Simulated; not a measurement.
# Relaxing diamond-structure Si, size series (216 atoms), part 2 of 2

Wanted: the relaxed structure of diamond-structure Si, size series (216 atoms) and its electronic structure.

Kohn-Sham DFT, LDA, PAW (set soft_2), plane waves.

The cell: 216 Si. Only the Γ point is sampled, in a cell whose shortest periodic width is 16 Å.

So far. Step 3 (Cell and atoms relaxed): The relaxation changed the energy by -49.6 meV/atom, and atoms moved by 0.086 Å r.m.s., 0.17 Å at most.

## (5) Single point at the relaxed geometry

One more single point at the end of the walk gives the fuller output and checks the residual forces.

Contents of input.yaml:

```yaml
crystal:
  lattice:
    - [16.21268, -1.0e-05, 3.0e-05]
    - [-1.0e-05, 16.21277, 4.0e-05]
    - [3.0e-05, 4.0e-05, 16.21265]
  atoms:
    - { symbol: Si, position: [0.99996, 1.0, 1.0e-05] }
    - { symbol: Si, position: [0.08331, 0.08332, 0.08334] }
    - { symbol: Si, position: [0.99998, 0.16667, 0.16666] }
    - { symbol: Si, position: [0.0833, 0.24999, 0.25001] }
    - { symbol: Si, position: [0.16663, 0.99997, 0.16667] }
    - { symbol: Si, position: [0.24997, 0.08331, 0.25] }
    - { symbol: Si, position: [0.16664, 0.16664, 1.0] }
    - { symbol: Si, position: [0.24997, 0.24998, 0.08333] }
    - { symbol: Si, position: [0.99997, 1.0, 0.33333] }
    - { symbol: Si, position: [0.08332, 0.08331, 0.41667] }
    - { symbol: Si, position: [0.99999, 0.16666, 0.49999] }
    - { symbol: Si, position: [0.08331, 0.24999, 0.58333] }
    - { symbol: Si, position: [0.16664, 0.99997, 0.5] }
    - { symbol: Si, position: [0.24998, 0.08331, 0.58333] }
    - { symbol: Si, position: [0.16665, 0.16665, 0.33333] }
    - { symbol: Si, position: [0.24999, 0.24998, 0.41667] }
    - { symbol: Si, position: [0.99997, 0.99999, 0.66666] }
    - { symbol: Si, position: [0.08331, 0.08332, 0.74999] }
    - { symbol: Si, position: [0.99998, 0.16666, 0.83333] }
    - { symbol: Si, position: [0.08331, 0.24998, 0.91667] }
    - { symbol: Si, position: [0.16662, 0.99998, 0.83333] }
    - { symbol: Si, position: [0.24996, 0.08331, 0.91666] }
    - { symbol: Si, position: [0.16665, 0.16665, 0.66666] }
    - { symbol: Si, position: [0.24997, 0.24998, 0.75001] }
    - { symbol: Si, position: [0.99997, 0.33333, 0.99998] }
    - { symbol: Si, position: [0.08329, 0.41665, 0.08333] }
    - { symbol: Si, position: [0.99996, 0.49998, 0.16666] }
    - { symbol: Si, position: [0.08329, 0.58331, 0.25] }
    - { symbol: Si, position: [0.16663, 0.33331, 0.16666] }
    - { symbol: Si, position: [0.24996, 0.41663, 0.25001] }
    - { symbol: Si, position: [0.16663, 0.49997, 0.99999] }
    - { symbol: Si, position: [0.24996, 0.5833, 0.08333] }
    [... 178 atom lines left out ...]
    - { symbol: Si, position: [0.66661, 0.83333, 0.83333] }
    - { symbol: Si, position: [0.74996, 0.91666, 0.91665] }
    - { symbol: Si, position: [0.83329, 0.66666, 0.83332] }
    - { symbol: Si, position: [0.91663, 0.74999, 0.91667] }
    - { symbol: Si, position: [0.83328, 0.83333, 0.66666] }
    - { symbol: Si, position: [0.91662, 0.91667, 0.74999] }
kpoints:
  mp_grid: { grid: [1, 1, 1] }
hamiltonian:
  xc: lda
scf:
  occupations: { method: fixed }
output:
  forces: true
  stress: true
  populations: true
  dos:
    method: { smearing: { sigma: 0.15 } }
    de: 0.1
    projected: { site_lists: { Si: [Si] } }
  eigenvalues: true
  write_density: true
  write_potential: true
  volumetric_format: npy
  elf: true
```

Run with:

```bash
> dft run input.yaml --threads 8 --pin off --max-ram 15872MiB --backend cpu --events-out ev --progress --plain --runs-dir out
```

What it wrote:

```text
[...]
Crystal: 216 atoms, lattice volume = 4261.535 Å³
Basis set: ecut = 420 eV, 83119 PW (Γ)
Bands: 648, of which v1, the nominal top of the filled ones, is band 432 counted from 1 (431 counted from 0)
Symmetry: 1 space group operations
[...]
k-points: 1
[...]
SCF iter   1: F=—  HF=-131464.642362 eV  |F-HF|=—  |Δ(HF+E_count)|=         —  Δρ=3.95e-3  dr2=4.18e-1  ethr=1.77e-3  ⟨swp⟩=5.0  Hψ=2448  notcnv=0  defer=204
[...]
SCF iter   7: F=-131464.522986 eV  HF=-131464.522986 eV  |F-HF|=2.76e-9  |Δ(HF+E_count)|=   6.63e-8  Δρ=1.80e-7  dr2=3.86e-9  ethr=1.16e-11  ⟨swp⟩=19.0  Hψ=6001  notcnv=0
SCF 1 converged in 7 iterations: F = -131464.522986 eV  dr2 = 3.86e-9
[...]
SCF converged after 7 iterations
Free energy (F): -131464.522986 eV
[...]
Internal energy: -131464.522986 eV  (E = F + TS)
E sigma→0 (E₀):  -131464.522986 eV
Fermi energy:    6.216550 eV
[...]
--- Forces (eV/Å), atoms counted from 1 ---
  atom   1  Si     0.00005299    -0.00127891    -0.00069164
  atom   2  Si    -0.00096816    -0.00049015     0.00016399
  atom   3  Si    -0.00063535    -0.00086893    -0.00005549
  atom   4  Si     0.00084001    -0.00018226    -0.00014641
  atom   5  Si     0.00052998     0.00093493     0.00003250
  atom   6  Si    -0.00061690    -0.00049428    -0.00148552
  atom   7  Si     0.00008362     0.00118257     0.00012484
  atom   8  Si    -0.00015345    -0.00039382    -0.00034745
  atom   9  Si     0.00032566    -0.00006783    -0.00139379
  atom  10  Si    -0.00033123     0.00118505    -0.00126053
  atom  11  Si    -0.00121711    -0.00090875     0.00067558
  atom  12  Si     0.00089490     0.00085377     0.00022064
  atom  13  Si     0.00126421     0.00014887     0.00038632
  atom  14  Si    -0.00079779     0.00054458    -0.00106359
[...]
atom 215  Si     0.00132006     0.00032372     0.00062104
  atom 216  Si     0.00010677    -0.00136460    -0.00042059
  max |Σ_I F_I| component: 4.73e-5 eV/Å
--- Stress (GPa, compression-positive) ---
       -0.000969      -0.000111      -0.000623
       -0.000111      -0.001506      -0.000453
       -0.000623      -0.000453      -0.000791
  P = ⅓ Tr σ = -0.0011 GPa (-0.011 kbar)
--- Band table (eV) ---
[...]
--- Löwdin populations: 216 sites ---
  site symbol       q [e]
     0     Si      3.9638
     1     Si      3.9638
     2     Si      3.9638
[...]
215     Si      3.9638
  spilling = 0.009061 (of n_electrons = 864.000000)
```

The job ended after 25 s (8 threads of AMD EPYC 9R45, shared host; peak memory 6.1 GiB).

The run gave:

- free energy: -131464.5230 eV
- free energy per atom: -608.6321 eV/atom
- SCF cycles: 7
- pressure: -0.001089 GPa
- r.m.s. force component: 0.00085 eV/Å
- longest force: 0.00283 eV/Å
- Fermi energy: 6.217 eV
- gap (highest filled to lowest empty level): 0.5708 eV
- spilling of the projection: 0.009061

The mean of these charges, 0.036 e, is only the charge that the projection spills.

Löwdin charges by element (they lack the spilled electrons, 0.036 e an atom on average):

| element | coordination | atoms | mean charge (e) | spread | least | most |
| --- | --- | --- | --- | --- | --- | --- |
| Si | all | 216 | 0.0362 | 0 | 0.0362 | 0.0363 |

States in the cell by windows of 1 eV, zero at the Fermi level; the larger projections on atomic orbitals stand beside the total:

```csv
from (eV),to (eV),total,Si p,Si s
-13,-12,1.7,0.0,1.6
-12,-11,34.1,7.5,26.4
-11,-10,30.5,9.0,21.4
-10,-9,96.3,29.6,66.2
-9,-8,26.5,8.8,17.6
-8,-7,59.1,23.7,35.0
-7,-6,70.1,42.9,26.6
-6,-5,72.7,39.6,32.5
-5,-4,28.2,25.9,2.1
-4,-3,126.2,113.1,12.1
-3,-2,183.4,169.7,11.8
-2,-1,94.0,91.8,0.9
-1,0,39.0,38.2,0.0
0,1,26.3,15.4,7.8
1,2,100.8,54.2,29.5
2,3,127.2,79.0,24.3
```

With fixed occupations the program's Fermi level is the highest filled level.

The levels nearest the highest filled one (over half full), pooled over k-points and spins:

```csv
level less the highest filled one (eV),occupation
-0.568,2
-0.568,2
-0.568,2
-1.0e-4,2
0,2
0,2
0.571,0
0.571,0
0.571,0
0.571,0
0.571,0
0.571,0
```

Valence density in the ac plane at fractional y = 0.000, with atoms of Si within 0.2 Å of it. It is the smooth field of the valence electrons, not physical close to the nuclei.

Ten even steps from '0' (0.02 e/Å³) to '9' (0.40 e/Å³), each cell a mean:
```
68963100001248976995310000135996798421000013698
55543332233344555554333223334555554433322333455
11124688887532111123478888743211112357888864211
00014894269631000012598338952000001369624984100
00124797689631000012589779852100001369867974210
23333455555433333333455555543333333345555543333
88853211111246888875321111235788886421111123588
25973100000248932795210000125972398420000013795
68963100001248976995310000135996798421000013698
55543333333344555554333333334555554433333333455
11124688787532111123478888743211112357878864211
00014894269631000012598338952100001369624984100
00124797689631000012589669852100001369867974210
33333455555433333333455555543333333345555543333
78853211111246888875321111235788886421111123588
25973100000248942795210000125972498420000013795
68963100001248976995310000135996798421000013698
55543333333344555554333333334555554433333333455
11124688887532111123478888743211112357888864211
00014894269631000012598338952100001369624984100
00124797689631000012589669852100001369867974210
22333455555433322333455555543332233345555543332
88853211111246888875321111235788886421111123588
15973100000248832796210000126972388420000013795
```
Columns run along a (16.2 Å), rows up along c (16.2 Å). Atoms in or near the plane, at fractional coordinates: Si at (0.00, 0.00), Si at (0.17, 0.17), Si at (0.00, 0.33), Si at (0.17, 0.50), Si at (0.00, 0.67), Si at (0.17, 0.83), Si at (0.33, 0.00), Si at (0.50, 0.17), Si at (0.33, 0.33), Si at (0.50, 0.50), Si at (0.33, 0.67), Si at (0.50, 0.83), Si at (0.67, 0.00), Si at (0.83, 0.17) and more.

ELF in the ac plane at fractional y = 0.000, with atoms of Si within 0.2 Å of it. It is the smooth field of the valence electrons, not physical close to the nuclei.

Values, 13 rows by 16 columns, each cell a mean:
```
0.57 0.51 0.20 0.26 0.62 0.54 0.62 0.27 0.21 0.50 0.58 0.63 0.37 0.19 0.36 0.64
0.15 0.50 0.56 0.63 0.34 0.14 0.34 0.63 0.56 0.50 0.16 0.22 0.62 0.51 0.63 0.21
0.12 0.50 0.55 0.63 0.33 0.11 0.33 0.62 0.55 0.50 0.13 0.19 0.62 0.50 0.63 0.19
0.58 0.51 0.23 0.28 0.61 0.55 0.61 0.29 0.23 0.51 0.58 0.63 0.38 0.21 0.38 0.64
0.50 0.49 0.08 0.15 0.61 0.45 0.61 0.16 0.08 0.48 0.51 0.60 0.30 0.06 0.29 0.61
0.33 0.51 0.56 0.60 0.44 0.32 0.44 0.60 0.56 0.51 0.33 0.37 0.58 0.54 0.59 0.37
0.05 0.49 0.46 0.57 0.29 0.04 0.29 0.57 0.46 0.48 0.06 0.13 0.60 0.39 0.61 0.13
0.50 0.52 0.44 0.47 0.53 0.49 0.53 0.47 0.44 0.52 0.50 0.53 0.50 0.42 0.50 0.53
0.44 0.48 0.05 0.13 0.60 0.38 0.59 0.13 0.05 0.47 0.45 0.56 0.28 0.03 0.27 0.57
0.52 0.51 0.40 0.44 0.55 0.51 0.55 0.44 0.40 0.51 0.53 0.55 0.47 0.39 0.47 0.56
0.06 0.49 0.47 0.58 0.29 0.04 0.29 0.58 0.47 0.48 0.06 0.14 0.61 0.41 0.61 0.13
0.30 0.51 0.57 0.61 0.42 0.28 0.42 0.61 0.57 0.51 0.30 0.34 0.59 0.54 0.60 0.34
0.52 0.49 0.09 0.17 0.61 0.47 0.61 0.17 0.10 0.48 0.52 0.60 0.31 0.08 0.30 0.61
```
Columns run along a (16.2 Å), rows up along c (16.2 Å). Atoms in or near the plane, at fractional coordinates: Si at (0.00, 0.00), Si at (0.17, 0.17), Si at (0.00, 0.33), Si at (0.17, 0.50), Si at (0.00, 0.67), Si at (0.17, 0.83), Si at (0.33, 0.00), Si at (0.50, 0.17), Si at (0.33, 0.33), Si at (0.50, 0.50), Si at (0.33, 0.67), Si at (0.50, 0.83), Si at (0.67, 0.00), Si at (0.83, 0.17) and more.

Löwdin charges run from +0.04 to +0.04 e, about a mean that is the spilled charge alone. The largest share in the top eV of filled states is Si p (100 % of the projected weight), and in the lowest eV of empty states Si p (67 % of the projected weight).

Local excerpt of 17 atoms (numbers count through the whole input) about Si115, picked at random; x, y, z are measured from there.

```csv
atom,x,y,z,distance (Å),bonds,Löwdin charge (e)
Si115,0.00,0.00,0.00,0.00,4,0.04
Si114,1.35,-1.35,-1.35,2.34,4,0.04
Si46,-1.35,-1.35,1.35,2.34,4,0.04
Si116,1.35,1.35,1.35,2.34,4,0.04
Si48,-1.35,1.35,-1.35,2.34,4,0.04
Si45,-2.70,-2.70,0.00,3.82,4,0.04
Si31,-2.70,0.00,2.70,3.82,4,0.04
Si97,0.00,-2.70,2.70,3.82,4,0.04
Si141,2.70,2.70,0.00,3.82,4,0.04
Si117,2.70,-2.70,0.00,3.82,4,0.04
Si119,2.70,0.00,-2.70,3.82,4,0.04
Si137,0.00,2.70,-2.70,3.82,4,0.04
Si47,-2.70,0.00,-2.70,3.82,4,0.04
Si103,2.70,0.00,2.70,3.82,4,0.04
Si69,-2.70,2.70,0.00,3.82,4,0.04
Si113,0.00,-2.70,-2.70,3.82,4,0.04
Si121,0.00,2.70,2.70,3.82,4,0.04
```

The column of bonds counts only the pairs Si-Si within 2.73 Å; other neighbours, such as metal atoms beside each other in a compound, aren't counted, and periodic images can show an atom twice.

## (6) Other settings

Changed here: scf.initial_density.chi_scale = 0.1 and scf.mixing.preconditioner = "kerker".

Contents of input.yaml:

```yaml
crystal:
  lattice:
    - [16.293, 0.0, 0.0]
    - [0.0, 16.293, 0.0]
    - [0.0, 0.0, 16.293]
  atoms:
    [... the 216 atom lines of step 2 ...]
kpoints:
  mp_grid: { grid: [1, 1, 1] }
hamiltonian:
  xc: lda
scf:
  occupations: { method: fixed }
  mixing: { preconditioner: kerker }
  initial_density: { chi_scale: 0.1 }
output:
  forces: true
  stress: true
  populations: intrinsic
  dos:
    method: { smearing: { sigma: 0.08 } }
    de: 0.1
    projected: { site_lists: { Si: [Si] } }
  eigenvalues: true
```

What it wrote:

```text
[...]
Crystal: 216 atoms, lattice volume = 4325.170 Å³
Basis set: ecut = 420 eV, 84727 PW (Γ)
Bands: 648, of which v1, the nominal top of the filled ones, is band 432 counted from 1 (431 counted from 0)
Symmetry: 1 space group operations
[...]
k-points: 1
[...]
SCF iter   1: F=—  HF=-131483.312003 eV  |F-HF|=—  |Δ(HF+E_count)|=         —  Δρ=4.68e-2  dr2=9.12e1  ethr=3.10e-3  ⟨swp⟩=5.0  Hψ=2416  notcnv=0  defer=204
SCF iter   2: F=—  HF=-131465.336476 eV  |F-HF|=—  |Δ(HF+E_count)|=    1.80e1  Δρ=2.79e-2  dr2=3.57e1  ethr=3.10e-3  ⟨swp⟩=1.0  Hψ=746  notcnv=0  defer=204
[...]
SCF iter   9: F=—  HF=-131453.818977 eV  |F-HF|=—  |Δ(HF+E_count)|=   1.69e-7  Δρ=9.38e-7  dr2=4.11e-7  ethr=2.02e-10  ⟨swp⟩=3.0  Hψ=725  notcnv=0  defer=204
SCF iter  10: F=-131453.818977 eV  HF=-131453.818977 eV  |F-HF|=8.37e-8  |Δ(HF+E_count)|=   4.55e-8  Δρ=3.21e-7  dr2=8.81e-8  ethr=1.16e-11  ⟨swp⟩=15.0  Hψ=4438  notcnv=0
SCF 1 converged in 10 iterations: F = -131453.818977 eV  dr2 = 8.81e-8
[...]
SCF converged after 10 iterations
Free energy (F): -131453.818977 eV
[...]
Internal energy: -131453.818977 eV  (E = F + TS)
E sigma→0 (E₀):  -131453.818977 eV
Fermi energy:    6.191653 eV
[...]
Σ components = -131453.818977   (vs F -131453.818977, Δ=0.00e0)
--- Forces (eV/Å), atoms counted from 1 ---
  atom   1  Si     1.07777419     0.10588252     0.63681429
  atom   2  Si    -0.75129608     0.54214372    -0.79638522
  atom   3  Si     1.93735791     0.38808487    -0.85175782
  atom   4  Si    -0.66821587     1.24974044    -0.92968177
[...]
atom 216  Si     0.98289570     0.33789426    -0.58789289
  max |Σ_I F_I| component: 1.01e-4 eV/Å
--- Stress (GPa, compression-positive) ---
       -0.832569       0.131271      -0.446905
        0.131271      -0.785005      -0.535502
       -0.446905      -0.535502      -0.799248
  P = ⅓ Tr σ = -0.8056 GPa (-8.056 kbar)
--- Band table (eV) ---
[...]
--- intrinsic populations: 216 sites ---
  site symbol       q [e]
     0     Si      4.0071
     1     Si      4.0145
     2     Si      3.9972
[...]
215     Si      4.0006
  spilling = 0.000000 (of n_electrons = 864.000000)
```

Run time: 26 s. Hardware: 8 threads; peak memory 6.2 GiB; 3.2 min of CPU time.

Geometry and reference: those of the single point at the start.

Forces differ from those of the single point at the start by 0.005 meV/Å r.m.s., 6.0e-4 % of their size. It took 1.1 times the reference's time (shared host, so rough).

## (7) Outcome

- energy change in the relaxation: -49.56 meV/atom
- r.m.s. displacement: 0.086 Å
- largest displacement: 0.173 Å
- free energy per atom: -608.6321 eV/atom
- density: 2.364 g/cm³
- pressure: -0.001089 GPa
- r.m.s. force component: 0.00085 eV/Å
- gap (highest filled to lowest empty level): 0.5708 eV
- wall time of the 4 DFT runs: 2.2 min

In words: Relaxation lowers the energy by 49.6 meV/atom and moves atoms by 0.086 Å r.m.s.; the r.m.s. force component goes from 0.79 to 8.5e-4 eV/Å, the pressure goes from -0.81 to -0.0011 GPa, and the gap from 0.354 to 0.571 eV. Displacements are taken in the final cell, so they leave out its strain. By the final cutoffs no bond was broken or made. The r.m.s. move is of the size of the random displacements put into the start (0.087 Å r.m.s. in three dimensions). The cell shrank by 1.5 % in volume. First to last step the energy falls by 10.704 eV, across changes of basis; the largest move, 0.17 Å, is that of Si184. Judged within 0.08 Å, the space group went from P1 to Fd-3m. The Si-Si bonds go from 2.354 Å (spread 0.070) to 2.340 Å (spread 0.000). With the cutoffs above, all Si atoms have 4 bonded neighbours. Between filled and empty levels lie 0.571 eV at Γ alone; the mesh holds the band edges only if they fold onto it, so the gap at this level can be narrower or closed, while local or semilocal functionals tend to narrow gaps against experiment.

[Logs are printed without paths, hosts, clocks, repeated set-up lines and the standing remarks that a program may print on its own settings, such as how far it seeks lower states.]

[Hosts, paths, dates, database ids (printed as entryN), source tags and the programs' standing remarks are cut or masked in the printed files.]
